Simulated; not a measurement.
# Simulated STM of W(310), part 3 of 3

Aim: Tersoff-Hamann images and vacuum spectra of W(310).

Plane-wave DFT, PBE-D3(BJ), built-in PAW (the session's first sound run).

So far. Step 2 (Relaxation): The work function of the upper face is 4.10 eV. Step 3 (Images and spectra): Over the biases and setpoints the corrugation runs from 0.20 to 1.1 Å.

## (4) The same run with other settings

Level of this step: plane-wave DFT, PBE-D3(BJ), built-in PAW; Tersoff-Hamann images.

A run with a changed input: it repeats the earlier run that gave the images with kpoints.mp_grid.grid from [20, 12, 1] to [5, 3, 1]; its output block differs too.

The input, input.yaml:

```yaml
crystal:
  lattice:
    - [3.16, 0.0, 0.0]
    - [-1.58, 4.9963987, 0.0]
    - [0.0, 0.0, 25.9935176655]
  atoms:
    - { symbol: W, position: [0.9, 0.8, 0.3270046059] }
    - { symbol: W, position: [0.2, 0.4, 0.3654480268] }
    - { symbol: W, position: [0.5, 0.0, 0.4038914477] }
    - { symbol: W, position: [0.7986599279, 0.5974327095, 0.4412775276] }
    - { symbol: W, position: [0.0978897294, 0.1960054949, 0.4805018713] }
    - { symbol: W, position: [0.3989409063, 0.7981230154, 0.5188784734] }
    - { symbol: W, position: [0.6994939829, 0.3994369511, 0.5567002961] }
    - { symbol: W, position: [-0.0026624502, -0.0048752472, 0.596219759] }
    - { symbol: W, position: [0.2956678104, 0.5922155724, 0.6347991694] }
    - { symbol: W, position: [0.6041960446, 0.2097658, 0.665660662] }
kpoints:
  mp_grid: { grid: [5, 3, 1] }
hamiltonian:
  xc: pbe
  dispersion: d3bj
scf:
  occupations: { method: fermi_dirac, width: 0.05 }
  convergence: { dr2_threshold: 1.0e-09 }
  n_extra_bands: 22
efield:
  axis: 3
  dipole_correction: true
  ramp_position: 0.97
  ramp_width: 0.06
output:
  band_densities: [{ e_range: [-1.0, 0] }, { e_range: [0, 1.0] }]
  write_potential: true
  write_density: true
  volumetric_format: npy
```

Started as:

```bash
$ dft run input.yaml --threads 4 --pin off --max-ram 6144MiB --backend cpu --events-out ev --progress --plain --runs-dir out
```

Numbers of over 12 decimals in the logs are rounded to 6 here.

The log of the run:

```text
[...]
Crystal: 10 atoms, lattice volume = 410.402 Å³
Basis set: ecut = 420 eV, 8067 PW (Γ)
Bands: 92, of which v1, the nominal top of the filled ones, is band 70 counted from 1 (69 counted from 0)
Symmetry: 1 space group operations
[...]
k-points: 8 of 15 (time reversal used)
[...]
SCF iter   1: F=—  HF=-103845.704196 eV  |F-HF|=—  |Δ(HF+E_count)|=         —  Δρ=5.42e-3  dr2=1.53e0  ethr=1.77e-3  p=-0.012 e·Å  D=-5.09e-3 V/Å  ΔV_dip=0.13 eV  dr2_dipole=1.35e-2  V_vac-E_F(+/−)=4.33/4.19 eV  ⟨swp⟩=7.9  Hψ=3313  notcnv=0  defer=36
[...]
SCF iter  12: F=-103845.650155 eV  HF=-103845.650155 eV  |F-HF|=1.16e-10  |Δ(HF+E_count)|=  3.78e-10  Δρ=1.37e-7  dr2=1.59e-10  ethr=1.00e-12  p=-0.009 e·Å  D=-3.95e-3 V/Å  ΔV_dip=0.10 eV  dr2_dipole=3.91e-12  V_vac-E_F(+/−)=4.10/4.00 eV  ⟨swp⟩=2.9  Hψ=1287  notcnv=0
[...]
SCF 1 converged in 12 iterations: F = -103845.650155 eV  dr2 = 1.59e-10
[...]
SCF converged after 12 iterations
Free energy (F): -103845.650155 eV
[...]
Internal energy: -103845.588980 eV  (E = F + TS)
E sigma→0 (E₀):  -103845.619568 eV
Entropy (-TS):   -0.061175 eV (-6.118 meV/atom)
Fermi energy:    6.303517 eV
Dipole field:    D = -0.003950 V/Å  (p = -0.008958 e·Å, saw-weighted, corrected)
Work function:   Φ+ = 4.1030 eV   Φ− = 4.0004 eV
[...]
--- Band table (eV; the first three rows and the last of 8) ---
  k-point 0: bands = [... 66 lower, 5.5559, 5.7418, 5.8653, 5.9010, 6.2776, 6.4139, 6.4609, 6.7943, ... 18 higher]
  k-point 1: bands = [... 66 lower, 5.5472, 5.9378, 5.9650, 6.1910, 6.3523, 6.4750, 6.7861, 6.9390, ... 18 higher]
  k-point 2: bands = [... 66 lower, 5.1340, 5.3634, 5.6540, 5.9375, 6.3276, 6.5047, 6.6017, 6.7397, ... 18 higher]
  k-point 7: bands = [... 66 lower, 5.1146, 5.2263, 6.0496, 6.1637, 6.5080, 6.8573, 7.1473, 7.2545, ... 18 higher]
--- Band densities, each state counted as filled ---
  window                                       electrons  max residual (eV)  cut levels
  e_range: [-1, 0]                              6.400000             3.7e-6           0
  e_range: [0, 1]                               9.600000             2.5e-4           0
```

Wall time 10 s (4 threads of AMD EPYC 7B13 (Zen 3), shared host); peak memory 1.1 GiB; 39 s of CPU time.

| quantity | this run | earlier run | difference |
| --- | --- | --- | --- |
| work function, upper face (eV) | 4.103 | 4.099 | 0.0039 |
| work function, lower face (eV) | 4.000 | 4.068 | -0.068 |
| dipole along the normal (e·Å) | -0.008958 | -0.002701 | -0.0063 |
| decay constant at -1 V (Å⁻¹) | 1.117 | 1.108 | 0.0089 |
| corrugation at -1 V, setpoint from 3 Å (Å) | 0.4760 | 0.4579 | 0.018 |
| decay constant at +1 V (Å⁻¹) | 0.9947 | 0.9975 | -0.0028 |
| corrugation at +1 V, setpoint from 3 Å (Å) | 0.9366 | 0.9437 | -0.0072 |

What moves beyond 0.01 in its unit (for the dipole 0.5 % and 5e-5 e·Å, for corrugations under 0.1 Å a tenth of their size): dipole along the normal (-0.00626 e·Å), work function, lower face (-0.0678 eV) and corrugation at -1 V, setpoint from 3 Å (+0.0181 Å).

The change shows in the results, which are not taken further.

## (5) Varying the input

Another changed input: it repeats the earlier run that gave the images with basis.ecutwfc to 500 eV and scf.algorithm to density_mixing; its output block differs too.

input.yaml: that of step 4 with these lines changed.

```diff
@@ -17,3 +17,3 @@
 kpoints:
-  mp_grid: { grid: [5, 3, 1] }
+  mp_grid: { grid: [20, 12, 1] }
 hamiltonian:
@@ -25,2 +25,3 @@
   n_extra_bands: 22
+  algorithm: density_mixing
 efield:
@@ -35 +36,3 @@
   volumetric_format: npy
+basis:
+  ecutwfc: "500 eV"
```

The log of the run:

```text
[...]
Crystal: 10 atoms, lattice volume = 410.402 Å³
Basis set: ecut = 500 eV, 10469 PW (Γ)
Bands: 92, of which v1, the nominal top of the filled ones, is band 70 counted from 1 (69 counted from 0)
Symmetry: 1 space group operations
[...]
k-points: 122 of 240 (time reversal used)
[...]
SCF iter   1: F=—  HF=-103845.802345 eV  |F-HF|=—  |Δ(HF+E_count)|=         —  Δρ=5.33e-3  dr2=1.60e0  ethr=1.77e-3  p=-0.012 e·Å  D=-5.09e-3 V/Å  ΔV_dip=0.13 eV  dr2_dipole=1.61e-2  V_vac-E_F(+/−)=4.35/4.21 eV  ⟨swp⟩=8.1  Hψ=50738  notcnv=0  defer=502
[...]
SCF iter  11: F=-103845.746009 eV  HF=-103845.746009 eV  |F-HF|=5.82e-11  |Δ(HF+E_count)|=  4.66e-10  Δρ=1.64e-7  dr2=2.58e-10  ethr=1.00e-12  p=-0.003 e·Å  D=-1.18e-3 V/Å  ΔV_dip=0.03 eV  dr2_dipole=1.23e-11  V_vac-E_F(+/−)=4.10/4.07 eV  ⟨swp⟩=13.9  Hψ=37060  notcnv=0
[...]
SCF 1 converged in 11 iterations: F = -103845.746009 eV  dr2 = 2.58e-10
[...]
SCF converged after 11 iterations
Free energy (F): -103845.746009 eV
[...]
Internal energy: -103845.685131 eV  (E = F + TS)
E sigma→0 (E₀):  -103845.715570 eV
Entropy (-TS):   -0.060878 eV (-6.088 meV/atom)
Fermi energy:    6.281019 eV
Dipole field:    D = -0.001186 V/Å  (p = -0.002690 e·Å, saw-weighted, corrected)
Work function:   Φ+ = 4.0990 eV   Φ− = 4.0682 eV
[...]
--- Band table (eV; the first three rows and the last of 122) ---
  k-point 0: bands = [... 66 lower, 5.5572, 5.7308, 5.8634, 5.8925, 6.2751, 6.4151, 6.4536, 6.7895, ... 18 higher]
  k-point 1: bands = [... 66 lower, 5.5940, 5.7476, 5.8767, 5.9179, 6.1697, 6.4333, 6.4528, 6.6337, ... 18 higher]
  k-point 2: bands = [... 66 lower, 5.6453, 5.6858, 5.8671, 6.0203, 6.1311, 6.3834, 6.4683, 6.6634, ... 18 higher]
  k-point 121: bands = [... 66 lower, 5.2752, 5.6349, 6.1013, 6.6261, 6.9235, 7.0564, 7.4562, 7.5188, ... 18 higher]
--- Band densities, each state counted as filled ---
  window                                       electrons  max residual (eV)  cut levels
  e_range: [-1, 0]                              7.391667             5.3e-6           0
  e_range: [0, 1]                               9.091667             4.0e-4           0
```

Run time: 3.2 min. Hardware: 4 threads; peak memory 5.6 GiB; 13 min of CPU time.

Numbers from this step:

| Item | Value |
| --- | --- |
| energy at zero smearing | -103845.7156 eV |
| dipole along the normal | -0.002690 e·Å |
| decay constant at +1 V | 0.9979 Å⁻¹ |
| step between the vacuum levels | 0.03083 eV |

Tip height over the top atom over a1 and a2. Constant current at the density 5.732e-04 e/Å^3, sample bias -1 V.

Values in Å, 12 rows by 16 columns, each cell a mean:
```
2.84 2.84 2.83 2.82 2.81 2.80 2.80 2.79 2.79 2.80 2.81 2.81 2.82 2.83 2.84 2.84
2.76 2.76 2.76 2.77 2.77 2.77 2.77 2.77 2.77 2.77 2.76 2.76 2.76 2.76 2.76 2.76
2.75 2.76 2.77 2.78 2.79 2.79 2.79 2.79 2.78 2.78 2.77 2.76 2.75 2.75 2.75 2.75
2.83 2.84 2.85 2.86 2.87 2.87 2.87 2.86 2.86 2.85 2.83 2.82 2.82 2.81 2.81 2.82
2.93 2.94 2.95 2.96 2.96 2.96 2.96 2.95 2.94 2.93 2.92 2.91 2.90 2.90 2.91 2.92
3.03 3.04 3.05 3.06 3.06 3.06 3.05 3.04 3.03 3.02 3.01 3.00 3.00 3.00 3.01 3.02
3.12 3.13 3.14 3.14 3.14 3.14 3.13 3.12 3.10 3.09 3.08 3.08 3.08 3.09 3.10 3.11
3.17 3.18 3.18 3.18 3.18 3.17 3.16 3.15 3.13 3.12 3.11 3.11 3.12 3.13 3.14 3.16
3.18 3.19 3.19 3.19 3.18 3.17 3.15 3.14 3.12 3.12 3.11 3.12 3.13 3.14 3.16 3.17
3.15 3.15 3.15 3.15 3.13 3.12 3.10 3.08 3.07 3.06 3.06 3.07 3.09 3.11 3.13 3.14
3.08 3.08 3.07 3.06 3.04 3.03 3.01 2.99 2.98 2.98 2.99 3.00 3.02 3.04 3.06 3.07
2.97 2.97 2.96 2.95 2.93 2.91 2.89 2.88 2.88 2.88 2.90 2.91 2.93 2.95 2.96 2.97
```
Columns: a1 from 0 to 0.958; rows upwards: a2 from 0 to 0.95.

Tip height over the top atom over a1 and a2. Constant current at the density 1.448e-03 e/Å^3, sample bias +1 V.

Values in Å, 12 rows by 16 columns, each cell a mean:
```
2.93 2.94 2.95 2.97 2.99 3.00 3.01 3.02 3.01 3.01 2.99 2.98 2.96 2.94 2.93 2.93
2.70 2.72 2.74 2.77 2.79 2.80 2.81 2.81 2.81 2.79 2.77 2.75 2.72 2.70 2.69 2.69
2.48 2.50 2.54 2.56 2.59 2.60 2.61 2.60 2.59 2.57 2.53 2.51 2.47 2.45 2.44 2.45
2.40 2.42 2.44 2.46 2.47 2.48 2.47 2.47 2.45 2.44 2.41 2.40 2.38 2.37 2.37 2.38
2.53 2.53 2.53 2.53 2.53 2.53 2.53 2.53 2.53 2.53 2.53 2.53 2.53 2.53 2.53 2.53
2.72 2.71 2.70 2.70 2.69 2.70 2.70 2.71 2.73 2.74 2.75 2.76 2.76 2.76 2.75 2.74
2.95 2.93 2.92 2.92 2.92 2.93 2.94 2.95 2.97 2.98 2.99 2.99 2.99 2.99 2.98 2.96
3.10 3.09 3.08 3.08 3.09 3.09 3.11 3.12 3.13 3.14 3.15 3.15 3.14 3.14 3.12 3.11
3.20 3.19 3.19 3.19 3.20 3.21 3.22 3.23 3.24 3.25 3.25 3.25 3.24 3.23 3.22 3.21
3.23 3.23 3.23 3.24 3.25 3.26 3.27 3.28 3.29 3.29 3.29 3.28 3.28 3.27 3.25 3.24
3.20 3.20 3.21 3.22 3.23 3.24 3.25 3.26 3.26 3.26 3.26 3.25 3.24 3.23 3.22 3.21
3.11 3.12 3.12 3.13 3.15 3.16 3.17 3.18 3.18 3.18 3.17 3.16 3.15 3.14 3.12 3.12
```
Columns: a1 from 0 to 0.958; rows upwards: a2 from 0 to 0.95.

| quantity | this run | earlier run | difference |
| --- | --- | --- | --- |
| work function, upper face (eV) | 4.099 | 4.099 | -7.8e-5 |
| work function, lower face (eV) | 4.068 | 4.068 | 4.3e-5 |
| dipole along the normal (e·Å) | -0.002690 | -0.002701 | 1.0e-5 |
| decay constant at -1 V (Å⁻¹) | 1.108 | 1.108 | 5.0e-4 |
| corrugation at -1 V, setpoint from 3 Å (Å) | 0.4585 | 0.4579 | 6.0e-4 |
| decay constant at +1 V (Å⁻¹) | 0.9979 | 0.9975 | 4.3e-4 |
| corrugation at +1 V, setpoint from 3 Å (Å) | 0.9459 | 0.9437 | 0.0022 |

Nothing in the table moves by 0.01 in its unit (for the dipole 0.5 % and 5e-5 e·Å).

## (6) Outcome

| Item | Value |
| --- | --- |
| work function | 4.10 eV |
| filled states, sample bias -0.3 V, setpoint the mean density at 3 Å | corrugation 0.62 Å, highest 1.6 Å off the nearest upper atom (W) |
| filled states, sample bias -0.3 V, setpoint the mean density at 4.5 Å | corrugation 0.33 Å, highest 1.3 Å off the nearest upper atom (W) |
| filled states, sample bias -1 V, setpoint the mean density at 3 Å | corrugation 0.46 Å, highest 1.6 Å off the nearest upper atom (W) |
| filled states, sample bias -1 V, setpoint the mean density at 4.5 Å | corrugation 0.23 Å, highest 1.3 Å off the nearest upper atom (W) |
| filled states, sample bias -2 V, setpoint the mean density at 3 Å | corrugation 0.43 Å, highest 1.6 Å off the nearest upper atom (W) |
| filled states, sample bias -2 V, setpoint the mean density at 4.5 Å | corrugation 0.21 Å, highest 1.6 Å off the nearest upper atom (W) |
| empty states, sample bias +0.3 V, setpoint the mean density at 3 Å | corrugation 0.49 Å, highest over W |
| empty states, sample bias +0.3 V, setpoint the mean density at 4.5 Å | corrugation 0.20 Å, highest over W |
| empty states, sample bias +1 V, setpoint the mean density at 3 Å | corrugation 0.94 Å, highest over W |
| empty states, sample bias +1 V, setpoint the mean density at 4.5 Å | corrugation 0.51 Å, highest over W |
| empty states, sample bias +2 V, setpoint the mean density at 3 Å | corrugation 1.1 Å, highest over W |
| empty states, sample bias +2 V, setpoint the mean density at 4.5 Å | corrugation 0.55 Å, highest over W |

**Reading.** The bright spots lie over a site between the upper atoms in the filled states and over W in the empty states, with corrugations from 0.20 to 1.1 Å. Between 3 and 5 Å the density falls as exp(−2κz) with κ from 0.95 to 1.13 Å⁻¹, so the current drops by a factor of 6.7 to 9.6 per ångström. On this stepped face the corrugation is mostly the profile of the step. The Tersoff-Hamann model takes an s-wave tip and leaves out forces between tip and sample. The in-plane cell was held at the value typed in, not relaxed. Spin-orbit coupling is left out, which matters for the bands of elements this heavy.

[Logs are printed without paths, hosts, clocks, repeated set-up lines and the standing remarks that a program may print on its own settings, such as how far it seeks lower states.]

[Hosts, paths, dates, database ids (printed as entryN), source tags and the programs' standing remarks are cut or masked in the printed files.]
